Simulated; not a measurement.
# Cooling Ta2O5 (98 atoms) from the melt by DFT dynamics, part 3 of 3

What local order forms when Ta2O5 (98 atoms) is quenched by DFT dynamics?

Kohn-Sham DFT, PBE, PAW (set soft_2), plane waves.

The cell: 70 O and 28 Ta. The Brillouin zone is sampled at Γ only, in a cell whose shortest periodic width is 11 Å. The levels lack spin–orbit coupling.

So far, density (g/cm³): step 5 (distances and neighbours late in the run) 7.49; step 8 (local order late in the run) 7.49; step 10 (distances and neighbours after relaxation) 7.20.

## 12. Functional HSE06

HSE06 mixes in a quarter of exact exchange at short range, which counters self-interaction, at a higher cost.

This step: Kohn-Sham DFT, HSE06, PAW (set soft_2), plane waves.

input.yaml reads:

```yaml
crystal:
  lattice:
    - [11.36557, 0.37193, -0.11341]
    - [0.37193, 11.21309, 0.06362]
    - [-0.11341, 0.06362, 11.20859]
  atoms:
    [... the 98 atom lines of step 11 ...]
kpoints:
  mp_grid: { grid: [1, 1, 1] }
hamiltonian:
  xc: hse06
scf:
  occupations: { method: fermi_dirac, width: 0.05 }
output:
  forces: true
  stress: true
  populations: true
  dos:
    method: { smearing: { sigma: 0.08 } }
    de: 0.1
    projected: { site_lists: { O: [O], Ta: [Ta] } }
  eigenvalues: true
```

Started as:

```bash
$ dft run input.yaml --threads 32 --pin off --max-ram 143360MiB --backend cuda --events-out ev --progress --plain --runs-dir out
```

It took 14 s on 1 × NVIDIA GB200 with 32 threads of Arm Neoverse V2, shared host; peak memory 5.7 GiB; 2.6 min of CPU time.

That memory is the host's.

The program notes that the exchange threshold is loose for the stress.

Geometry and reference: those of the single point of the relaxed cell.

Forces differ from those of the single point of the relaxed cell by 204 meV/Å r.m.s.; the pressure by -5.8 GPa and the gap by +1.5 eV.

Numbers from this run:

```
free energy                                      : -317919.4138 eV
free energy per atom                             : -3244.0757 eV/atom
SCF cycles                                       : 20
pressure                                         : -5.818 GPa
r.m.s. force component                           : 0.2032 eV/Å
longest force                                    : 0.7684 eV/Å
Fermi energy                                     : 7.468 eV
gap (highest filled to lowest empty level) : 4.697 eV
spilling of the projection                       : 0.005321
```

Length of the force by element and coordination:

| element | coordination | atoms | mean length of the force (eV/Å) | spread | least | most |
| --- | --- | --- | --- | --- | --- | --- |
| O | all | 70 | 0.349 | 0.141 | 0.109 | 0.768 |
| O | 2 | 51 | 0.372 | 0.150 | 0.109 | 0.768 |
| O | 3 | 19 | 0.289 | 0.088 | 0.127 | 0.435 |
| Ta | all | 28 | 0.262 | 0.101 | 0.0523 | 0.469 |
| Ta | 5 | 12 | 0.246 | 0.0971 | 0.0523 | 0.419 |
| Ta | 6 | 13 | 0.266 | 0.0965 | 0.116 | 0.452 |
| Ta | 7 | 3 | 0.305 | 0.117 | 0.214 | 0.469 |

Löwdin charges by element and coordination (they lack the spilled electrons, 0.043 e an atom on average):

| element | coordination | atoms | mean charge (e) | spread | least | most |
| --- | --- | --- | --- | --- | --- | --- |
| O | all | 70 | -0.711 | 0.0348 | -0.795 | -0.656 |
| O | 2 | 51 | -0.694 | 0.0217 | -0.735 | -0.656 |
| O | 3 | 19 | -0.758 | 0.0143 | -0.795 | -0.738 |
| Ta | all | 28 | 1.93 | 0.0282 | 1.85 | 1.99 |
| Ta | 5 | 12 | 1.93 | 0.0261 | 1.89 | 1.99 |
| Ta | 6 | 13 | 1.93 | 0.0253 | 1.87 | 1.98 |
| Ta | 7 | 3 | 1.91 | 0.0396 | 1.85 | 1.94 |

Density of states as counts of states in windows of 1 eV (from the Fermi level), total and some projections:

| from (eV) | to (eV) | total | O p | Ta d |
| --- | --- | --- | --- | --- |
| -18 | -9 | 0.0 | 0.0 | 0.0 |
| -9 | -8 | 16.7 | 11.5 | 4.0 |
| -8 | -7 | 65.8 | 45.2 | 16.9 |
| -7 | -6 | 70.4 | 51.2 | 16.1 |
| -6 | -5 | 67.6 | 53.4 | 11.3 |
| -5 | -4 | 76.7 | 66.1 | 7.8 |
| -4 | -3 | 83.7 | 77.6 | 4.1 |
| -3 | -2 | 39.2 | 37.5 | 1.1 |
| -2 | 2 | 0.0 | 0.0 | 0.0 |
| 2 | 3 | 30.4 | 3.3 | 25.5 |
| 3 | 4 | 49.9 | 8.4 | 37.7 |
| 4 | 5 | 51.6 | 10.6 | 34.5 |

The curve was stored every 0.10 eV, coarse against its broadening of 0.08 eV, so these counts are rough.

Between -26 and -18 eV lie 140 more states.

The stored curve holds about 560 of the 784 electrons; the rest, give or take the few that broadening carries across the Fermi level, lie in deeper levels below its range.

Not all projections were asked for or kept, so they needn't add up to the total.

The levels nearest the highest filled one (over half full), pooled over k-points and spins:

| level less the highest filled one (eV) | occupation |
| --- | --- |
| -0.238 | 2 |
| -0.222 | 2 |
| -0.206 | 2 |
| -0.122 | 2 |
| -0.0451 | 2 |
| 0 | 2 |
| 4.70 | 0 |
| 4.75 | 0 |
| 4.82 | 0 |
| 4.86 | 0 |
| 4.90 | 0 |
| 4.94 | 0 |

## 13. Results

| Quantity | Value |
| --- | --- |
| mean temperature, second half (liquid at 2550 K) | 2637 K |
| temperature swing, second half (liquid at 2550 K) | 162.6 K |
| mean pressure, second half (liquid at 2550 K) | 3.963 GPa |
| slope of the conserved energy against time, by least squares (liquid at 2550 K) | -0.1765 meV/atom/ps |
| mean temperature, second half (held at 300 K) | 304.5 K |
| temperature swing, second half (held at 300 K) | 26.84 K |
| slope of the conserved energy against time, by least squares (held at 300 K) | -0.012 meV/atom/ps |
| energy change in the relaxation (cell and atoms relaxed) | -50.53 meV/atom |
| r.m.s. displacement (cell and atoms relaxed) | 0.369 Å |
| largest displacement (cell and atoms relaxed) | 1.051 Å |
| free energy per atom | -3244.0687 eV/atom |
| density | 7.2 g/cm³ |
| pressure | 0.02075 GPa |
| r.m.s. force component | 0.00683 eV/Å |
| gap (highest filled to lowest empty level) | 3.235 eV |
| wall time of the 8 DFT runs | 25 min |

In words: Melting at 3400 K: by the end of the lags followed (0.49 ps), the least mobile element has a mean square displacement of 1.2 Å², too little over such short lags to show that the memory of the start is lost. Liquid at 2550 K: by the end of the lags followed (0.51 ps), the least mobile element has a mean square displacement of 0.79 Å², too little over such short lags to show that the memory of the start is lost. Liquid at 2550 K: with the cutoffs above, 47 % of O atoms have 2 and 39 % of Ta atoms have 6 bonded neighbours. Quench from 2550 to 300 K: the potential energy falls by 363 meV/atom from the first block (2439 K) to the last (391 K); harmonic vibrations alone would give 265 meV/atom, and the rest comes from structural change and anharmonicity. Held at 300 K: with the cutoffs above, 69 % of O atoms have 2 and 57 % of Ta atoms have 6 bonded neighbours. Cell and atoms relaxed: the relaxation changed the energy by -50.5 meV/atom, and atoms moved by 0.37 Å r.m.s., 1.1 Å at most.

Cell and atoms relaxed: by these cutoffs 73 % of O atoms have 2 and 46 % of Ta atoms have 6 bonded neighbours. Between filled and empty levels lie 3.23 eV (at Γ alone); a semilocal functional tends to put such gaps too low. In a disordered cell it changes from sample to sample, and tail or defect levels can set it. HSE06 at the same geometry puts the gap at 4.70 eV, a change of +1.46 eV.

Caveats: The cell was cooled in DFT dynamics at 688 K/ps, far faster than any laboratory quench, so it likely holds more defects and strain than a real glass. At the set density the liquid holds a mean pressure of 4.0 GPa, so this isn't the functional's own density for the liquid at that temperature.

Against the measurements quoted at the start:

| quantity | measured | this cell | difference | method of the measurement |
| --- | --- | --- | --- | --- |
| nearest O–O distance, glass | 2.7 Å | 2.77 Å | +2.6 % | synchrotron X-ray PDF |
| number of O about Ta, glass | 6.5 | 5.68 | -12.6 % | electron diffraction PDF + RMC refinement |

The cell differs from the measured distances by up to 2.6 % and neighbour counts by up to 12.6 %. Distances of this cell are positions of the first main peak of g(r), or bond means where the peak is narrow; means over all bonds within a cutoff lie farther out for broad shells. The structures come from short DFT dynamics in a small cell, at a density set beforehand until any relaxation of the cell. Our coordination numbers hang on a cutoff, and experiments count neighbours in their own ways.

[Logs are printed without paths, hosts, clocks, repeated set-up lines and the standing remarks that a program may print on its own settings, such as how far it seeks lower states.]

[Hosts, paths, dates, database ids (printed as entryN), source tags and the programs' standing remarks are cut or masked in the printed files.]
